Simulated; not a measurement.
# KI (model cell, started as layered BN type): phonon inputs changed, part 2 of 3

Which inputs matter for the phonons of KI (model cell, started as layered BN type), and which break the run?

DFT PBEsol, scalar-relativistic, plane waves, PAW; PAW set soft_1.

So far. Step 2 (Modes at Γ): Before it was imposed, the acoustic sum rule was missed by 7.9e-5 eV/Å² and the charge sum rule by 0.0039 e. Small misses are needed for a sound result but don't prove that mesh and cutoff are converged. The lowest optical mode is real, 29.4 cm⁻¹.

The structure was built from a prototype and need not be the compound's stable phase.

### Step 3. The dispersion

Stability and thermal properties need the whole zone. Linear response on a 2×2×2 q mesh gives force constants as far as a supercell of that size would, and the tensors from the zone-centre run are typed in so that the long-range dipole term is interpolated apart.

File input.yaml:

```yaml
crystal:
  lattice:
    - [5.9754663732, 0.0, 0.0]
    - [-2.9877331866, 5.1749056787, 0.0]
    - [0.0, 0.0, 6.950124555]
  atoms:
    - { symbol: K, position: [0.3333333333, 0.6666666667, 0.25] }
    - { symbol: K, position: [0.6666666667, 0.3333333333, 0.75] }
    - { symbol: I, position: [0.6666666667, 0.3333333333, 0.25] }
    - { symbol: I, position: [0.3333333333, 0.6666666667, 0.75] }
kpoints:
  mp_grid: { grid: [6, 6, 4] }
hamiltonian:
  xc: pbesol
  pseudopotentials: { kind: paw, paw: { folder: soft_1 }, xc_functional: pbe }
scf:
  occupations: { method: fixed }
output:
  eigenvalues: true
phonons:
  method: dfpt
  qmesh: [2, 2, 2]
  temperatures: { t_max: 1000, t_step: 50 }
  qpath:
    path:
      - [[0.0, 0.0, 0.0], [0.5, 0.0, 0.0], [0.33333333, 0.33333333, 0.0], [0.0, 0.0, 0.0], [0.0, 0.0, 0.5], [0.5, 0.0, 0.5], [0.33333333, 0.33333333, 0.5], [0.0, 0.0, 0.5]]
      - [[0.5, 0.0, 0.5], [0.5, 0.0, 0.0]]
      - [[0.33333333, 0.33333333, 0.5], [0.33333333, 0.33333333, 0.0]]
    npoints: 10
  non_analytic_term:
    high_frequency_dielectric_tensor: [[2.378, 0.0, 0.0], [0.0, 2.378, 0.0], [0.0, 0.0, 2.5769]]
    born_effective_charges:
      - { species: K, tensor: [[1.0044, 0.0, 0.0], [0.0, 1.0044, 0.0], [0.0, 0.0, 1.1771]] }
      - { species: K, tensor: [[1.0044, 0.0, 0.0], [0.0, 1.0044, 0.0], [0.0, 0.0, 1.1771]] }
      - { species: I, tensor: [[-1.0044, 0.0, 0.0], [0.0, -1.0044, 0.0], [0.0, 0.0, -1.1771]] }
      - { species: I, tensor: [[-1.0044, 0.0, 0.0], [0.0, -1.0044, 0.0], [0.0, 0.0, -1.1771]] }
    source: "zone-centre run at this cell"
```

Run with:

```
$ dft run input.yaml --threads 4 --pin off --max-ram 10240MiB --backend cpu --events-out ev --progress --plain --runs-dir out
```

Numbers of over 12 decimals in the logs are rounded to 6 here.

The log of the run:

```text
Warning: phonons: the dynamical matrix that this run interpolates holds no multipole term above the dipole-dipole one, and a site of this crystal is no centre of inversion, so its interpolated transverse optical and acoustic branches and sound speeds can stay off near Gamma, and the density of states and the thermodynamics with them. What a run solves at a wave vector of phonons.qpoints, Gamma apart, where the deck admits one, is free of this, and under fd what a larger phonons.supercell samples
[...]
Crystal: 4 atoms, lattice volume = 214.915 Å³
Basis set: ecut = 420 eV, 4163 PW (Γ), exchange–correlation on 80×80×96 points (8 copies of the dense FFT grid, shifted against one another)
Bands: 32, of which v1, the nominal top of the filled ones, is band 26 counted from 1 (25 counted from 0)
Symmetry: 24 space group operations
k-points: 21 of 144
[...]
SCF iter   1: F=—  HF=-17904.933812 eV  |F-HF|=—  |Δ(HF+E_count)|=         —  Δρ=3.72e-2  dr2=5.74e0  ethr=3.10e-3  ⟨swp⟩=5.7  Hψ=2741  notcnv=0  defer=73
[...]
SCF iter  11: F=-17902.488939 eV  HF=-17902.488939 eV  |F-HF|=4.37e-11  |Δ(HF+E_count)|=  5.97e-10  Δρ=4.53e-8  dr2=5.65e-12  ethr=1.00e-12  ⟨swp⟩=16.7  Hψ=5892  notcnv=0
SCF 1 converged in 11 iterations: F = -17902.488939 eV  dr2 = 5.65e-12
[...]
NSCF: frozen V_eff on 21 k-points
[...]
DFPT response loops at q = (0, 0, 0) (fractional): preconditioner auto → none (the input reference at scf.mixing.eps_inf says where Resta's filter doesn't serve); β = 0.50; Broyden in place of MSR1
[...]
SCF converged after 11 iterations
Free energy (F): -17902.488939 eV
[...]
Internal energy: -17902.488939 eV  (E = F + TS)
E sigma→0 (E₀):  -17902.488939 eV
Fermi energy:    0.824679 eV
[...]
--- Band table (eV; the first three rows and the last of 21) ---
  k-point 0: bands = [... 22 lower, 0.2374, 0.5106, 0.5106, 0.8247, 4.6218, 6.6731, 7.0929, 7.0929, ... 2 higher]
  k-point 1: bands = [... 22 lower, 0.2685, 0.4604, 0.4604, 0.5098, 5.0310, 6.5328, 7.3059, 7.3059, ... 2 higher]
  k-point 2: bands = [... 22 lower, 0.3551, 0.3551, 0.3551, 0.3551, 5.8220, 5.8220, 7.7865, 7.7865, ... 2 higher]
  k-point 20: bands = [... 22 lower, 0.2932, 0.2932, 0.5882, 0.5882, 6.4803, 6.4803, 7.3166, 7.3166, ... 2 higher]
--- Phonons (Γ-DFPT): 4 representative perturbations + reference (Σ response iterations 15) ---
  ASR residual: 8.421e-5 → 0.000e0 eV/Å²; symmetrization residual: 1.166e-5 eV/Å²
  ASR residual per site (eV/Å²): 7.10e-5 7.10e-5 8.42e-5 8.42e-5
[...]
--- Phonons (arbitrary-q DFPT): 4 irreducible q on the 2×2×2 mesh ---
  q = [0.0000, 0.0000, 0.0000] (star 1, of the zone-centre solve; hermiticity 1.57e-5, symmetrization 4.20e-11): -0.00 -0.00 0.00 29.37 29.37 46.14 100.37 100.37 101.26 101.26 104.23 111.37
  q = [0.0000, 0.0000, -0.5000] (star 1, 4 solved perturbations in 120 linear systems a pass and spin channel, the states on 39 of 144 k-point pairs; hermiticity 1.61e-5, symmetrization 1.09e-8): 21.82 21.82 21.82 21.82 61.63 61.63 101.04 101.04 101.04 101.04 115.27 115.27
  q = [0.0000, -0.5000, 0.0000] (star 3, 6 solved perturbations on 39 of 144 k-point pairs; hermiticity 5.67e-5, symmetrization 3.00e-5): 8.54 27.01 35.61 37.02 50.47 59.94 97.82 101.54 105.99 106.33 106.66 108.96
[...]
sum rule: each row above includes the acoustic sum rule's correction from the zone centre's row sums; it moved no ω² by more than (0.70 cm⁻¹)²
  mesh force constants: q→R imaginary residual 1.27e-17; ASR residual 8.421e-5 → 0.000e0 eV/Å²; symmetrization residual 2.442e-15 eV/Å²
  interpolated dispersion: 94 rows × 12 modes
  density of states and harmonic sums: on the 12×12×10 q-mesh, interpolated from the force constants of a 2×2×2 supercell (with the dipole–dipole term of supplied tensors)
  largest difference from the sums on the solved wave vectors: F 8.95e-2 eV, S 1.22e-4 and C_V 3.21e-5 eV/K
  zero-point energy: 0.053691 eV/cell   skipped modes (ω ≤ 0): 3   left out of the sums: 1.74e-4 of the cell's modes: C_V's classical limit lies that fraction below 3 k_B per atom; for a crystal, a wire or a layer, F and S can be off by more, and a phonons.interpolated_qmesh denser along its periods is the remedy for the sampling
```

Run time: 2.3 min. Hardware: 4 threads of Intel Xeon Platinum 8259CL at 2.50GHz (Skylake/Cascade Lake), shared host; peak memory 1.2 GiB; 8.6 min of CPU time.

Numbers from this step:

| Item | Value |
| --- | --- |
| sum-rule residual before enforcement | 8.42e-5 eV/Å² |
| lowest frequency on the path | 0 cm⁻¹ |
| highest frequency on the path or at a solved wavevector | 138.2 cm⁻¹ |
| mean frequency | 72.2 cm⁻¹ |
| Debye temperature (second moment) | 149 K |
| logarithmic mean frequency | 61.5 cm⁻¹ |
| lowest mode on the q mesh (acoustic modes at Γ apart) | 8.54 cm⁻¹ |
| zero-point energy per atom | 13.42 meV |
| heat capacity at 300 K | 24.64 J/(mol atoms K) |
| vibrational entropy at 300 K | 55.54 J/(mol atoms K) |
| edges of the widest gap between branches, on path and mesh | 64.2, 85.7 cm⁻¹ |

Frequencies (cm⁻¹) solved at each irreducible wavevector; negative means imaginary. Frequencies by wavevector, by row:

| q in reciprocal lattice units | star | mode 1 | mode 2 | mode 3 | mode 4 | mode 10 | mode 11 | mode 12 |
| --- | --- | --- | --- | --- | --- | --- | --- | --- |
| 0 0 0 | 1 | 0 | 0 | 0 | 29.4 | 101.3 | 104.2 | 111.4 |
| 0 0 -0.5 | 1 | 21.8 | 21.8 | 21.8 | 21.8 | 101 | 115.3 | 115.3 |
| 0 -0.5 0 | 3 | 8.5 | 27 | 35.6 | 37 | 106.3 | 106.7 | 109 |
| 0 -0.5 -0.5 | 3 | 27.2 | 27.2 | 50.5 | 50.5 | 99.9 | 120.5 | 120.5 |

Symmetry leaves 4 wavevectors to solve. The lowest mode among them, the acoustic zeros apart, lies at q = (0, -0.5, 0) and is real, 8.5 cm⁻¹.

### Step 4. Test: a smaller cell

The change under test: a smaller cell. A smaller cell should stiffen most modes. Against the base run the input also has its own field response in place of the typed tensors and a cap on SCF iterations.

File input.yaml:

```yaml
crystal:
  lattice:
    - [5.6766930545, 0.0, 0.0]
    - [-2.8383465272, 4.9161603947, 0.0]
    - [0.0, 0.0, 6.6026183272]
  atoms:
    - { symbol: K, position: [0.3333333333, 0.6666666667, 0.25] }
    - { symbol: K, position: [0.6666666667, 0.3333333333, 0.75] }
    - { symbol: I, position: [0.6666666667, 0.3333333333, 0.25] }
    - { symbol: I, position: [0.3333333333, 0.6666666667, 0.75] }
kpoints:
  mp_grid: { grid: [6, 6, 4] }
hamiltonian:
  xc: pbesol
  pseudopotentials: { kind: paw, paw: { folder: soft_1 }, xc_functional: pbe }
scf:
  occupations: { method: fixed }
  max_iter: 100
output:
  eigenvalues: true
phonons:
  method: dfpt
  dielectric: true
  rigid_motions: translations
  qmesh: [2, 2, 2]
  temperatures: { t_max: 1000, t_step: 50 }
  qpath:
    path:
      - [[0.0, 0.0, 0.0], [0.5, 0.0, 0.0], [0.33333333, 0.33333333, 0.0], [0.0, 0.0, 0.0], [0.0, 0.0, 0.5], [0.5, 0.0, 0.5], [0.33333333, 0.33333333, 0.5], [0.0, 0.0, 0.5]]
      - [[0.5, 0.0, 0.5], [0.5, 0.0, 0.0]]
      - [[0.33333333, 0.33333333, 0.5], [0.33333333, 0.33333333, 0.0]]
    npoints: 10
```

The log of the run:

```text
[...]
Crystal: 4 atoms, lattice volume = 184.263 Å³
Basis set: ecut = 420 eV, 3611 PW (Γ), exchange–correlation on 80×80×96 points (8 copies of the dense FFT grid, shifted against one another)
Bands: 32, of which v1, the nominal top of the filled ones, is band 26 counted from 1 (25 counted from 0)
Symmetry: 24 space group operations
k-points: 47 of 144 (irreducible under 2 space group operations, time reversal used)
[...]
SCF iter   1: F=—  HF=-17904.735198 eV  |F-HF|=—  |Δ(HF+E_count)|=         —  Δρ=4.02e-2  dr2=5.60e0  ethr=3.10e-3  ⟨swp⟩=5.6  Hψ=5838  notcnv=0  defer=172
[...]
SCF iter  10: F=-17902.317853 eV  HF=-17902.317853 eV  |F-HF|=2.18e-11  |Δ(HF+E_count)|=   3.24e-9  Δρ=7.31e-8  dr2=1.50e-11  ethr=1.00e-12  ⟨swp⟩=19.1  Hψ=12716  notcnv=0
SCF 1 converged in 10 iterations: F = -17902.317853 eV  dr2 = 1.50e-11
[...]
Bands: 27, of which v1, the nominal top of the filled ones, is band 26 counted from 1 (25 counted from 0)
k-points: 24 of 144 (irreducible under 8 space group operations)
[...]
Eigensolver: Dense (24 Hₖ)
SCF iter   1: F=—  HF=-17902.274550 eV  |F-HF|=—  |Δ(HF+E_count)|=         —  Δρ=1.07e-4  dr2=4.63e-6  ethr=1.00e-1
[...]
SCF iter   3: F=-17902.274559 eV  HF=-17902.274559 eV  |F-HF|=4.99e-8  |Δ(HF+E_count)|=   2.83e-6  Δρ=5.34e-6  dr2=3.85e-8  ethr=2.92e-9
SCF 1 converged in 3 iterations: F = -17902.274559 eV  dr2 = 3.85e-8
[...]
SCF converged after 10 iterations
Free energy (F): -17902.317853 eV
[...]
Internal energy: -17902.317853 eV  (E = F + TS)
E sigma→0 (E₀):  -17902.317853 eV
Fermi energy:    1.943938 eV
[...]
--- Band table (eV; the first three rows and the last of 47) ---
  k-point 0: bands = [... 22 lower, 1.1572, 1.4691, 1.4691, 1.9439, 5.8768, 8.0478, 8.0567, 8.0567, ... 2 higher]
  k-point 1: bands = [... 22 lower, 1.1885, 1.4067, 1.4067, 1.5097, 6.3062, 7.8884, 8.3522, 8.3522, ... 2 higher]
  k-point 2: bands = [... 22 lower, 1.2824, 1.2824, 1.2824, 1.2824, 7.1136, 7.1136, 8.9915, 8.9915, ... 2 higher]
  k-point 46: bands = [... 22 lower, 1.0900, 1.3748, 1.5361, 1.5973, 7.2373, 7.3711, 8.1029, 8.8339, ... 2 higher]
[...]
ASR residual: 1.291e-4 → 0.000e0 eV/Å²; symmetrization residual: 1.231e-5 eV/Å²
  ASR residual per site (eV/Å²): 1.14e-5 1.14e-5 1.29e-4 1.29e-4
[...]
ε∞ (high-frequency dielectric tensor):
        2.562525     0.000000     0.000000
        0.000000     2.562525    -0.000000
        0.000000     0.000000     2.800667
  ε⁰ (static dielectric tensor: ions relaxed, cell fixed):
        3.460296     0.000000    -0.000000
        0.000000     3.460296    -0.000000
       -0.000000    -0.000000     3.845279
  ε⁰ − ε∞ (ionic part):
        0.897770     0.000000    -0.000000
        0.000000     0.897770    -0.000000
       -0.000000    -0.000000     1.044612
[...]
Born effective charges Z* (e; rows j = field, columns β = displacement):
    site 0:
         0.95269    0.00000    0.00000
         0.00000    0.95269   -0.00000
         0.00000    0.00000    1.11667
    site 1:
         0.95269    0.00000    0.00000
         0.00000    0.95269   -0.00000
         0.00000   -0.00000    1.11667
    site 2:
        -0.95269   -0.00000   -0.00000
        -0.00000   -0.95269    0.00000
        -0.00000    0.00000   -1.11667
    site 3:
        -0.95269   -0.00000   -0.00000
        -0.00000   -0.95269    0.00000
        -0.00000    0.00000   -1.11667
  Z* charge neutrality: 2.637e-3 e pre-enforcement
  solved inside a basis spanned on kpoints, on 6×6×4 k-points, its susceptibility summed on 10×10×8: ε∞ is read to err by 7.9e-3, Z* by 1.9e-2 e (field_mesh: kpoints solves on kpoints); Z* is corrected for what the basis lacks
  optical modes at Γ without the LO–TO term, one row a degenerate level:
      ω (cm⁻¹)  modes    IR ((D/Å)²/amu)
         19.94      2             0.0000
         38.78      1             0.0000
        134.41      2             2.8023
        138.74      2             0.0000
        146.05      1             1.9249
        157.44      1             0.0000
  optical modes at Γ + LO–TO along q̂ = [1.0000, 0.0000, 0.0000]:
      ω (cm⁻¹)  modes    IR ((D/Å)²/amu)
         19.94      2             0.0000
         38.78      1             0.0000
        134.41      1             1.4011
        138.74      2             0.0000
        146.05      1             1.9249
        156.19      1             1.4011
        157.44      1             0.0000
  optical modes at Γ + LO–TO along q̂ = [0.0000, 1.0000, 0.0000]:
      ω (cm⁻¹)  modes    IR ((D/Å)²/amu)
         19.94      2             0.0000
         38.78      1             0.0000
        134.41      1             1.4011
        138.74      2             0.0000
        146.05      1             1.9249
        156.19      1             1.4011
        157.44      1             0.0000
  optical modes at Γ + LO–TO along q̂ = [0.0000, 0.0000, 1.0000]:
      ω (cm⁻¹)  modes    IR ((D/Å)²/amu)
         19.94      2             0.0000
         38.78      1             0.0000
        134.41      2             2.8023
        138.74      2             0.0000
        157.44      1             0.0000
        171.13      1             1.9249
--- Phonons (arbitrary-q DFPT): 4 irreducible q on the 2×2×2 mesh ---
[...]
interpolated dispersion: 94 rows × 12 modes
[...]
zero-point energy: 0.067530 eV/cell   skipped modes (ω ≤ 0): 84, of them read as no rigid motion or as one in doubt: 81 (5.954e-1 modes/cell left out, lowest -19.62 cm⁻¹)   left out of the sums: 4.97e-2 of the cell's modes: C_V's classical limit lies that fraction below 3 k_B per atom; for a crystal, a wire or a layer, F and S can be off by more, and a phonons.interpolated_qmesh denser along its periods is the remedy for the sampling
```

The job ended after 2.8 min (4 threads; peak memory 1.5 GiB; 10 min of CPU time).

The run finished. A setting was moved off its sound value on purpose, so it serves as a test and not as the result.

The fault put into the input: a cell 5 % too short on each side.

(Part 2 of 3 ends here.)

[Logs are printed without paths, hosts, clocks, repeated set-up lines and the standing remarks that a program may print on its own settings, such as how far it seeks lower states.]

[Hosts, paths, dates, database ids (printed as entryN), source tags and the programs' standing remarks are cut or masked in the printed files.]
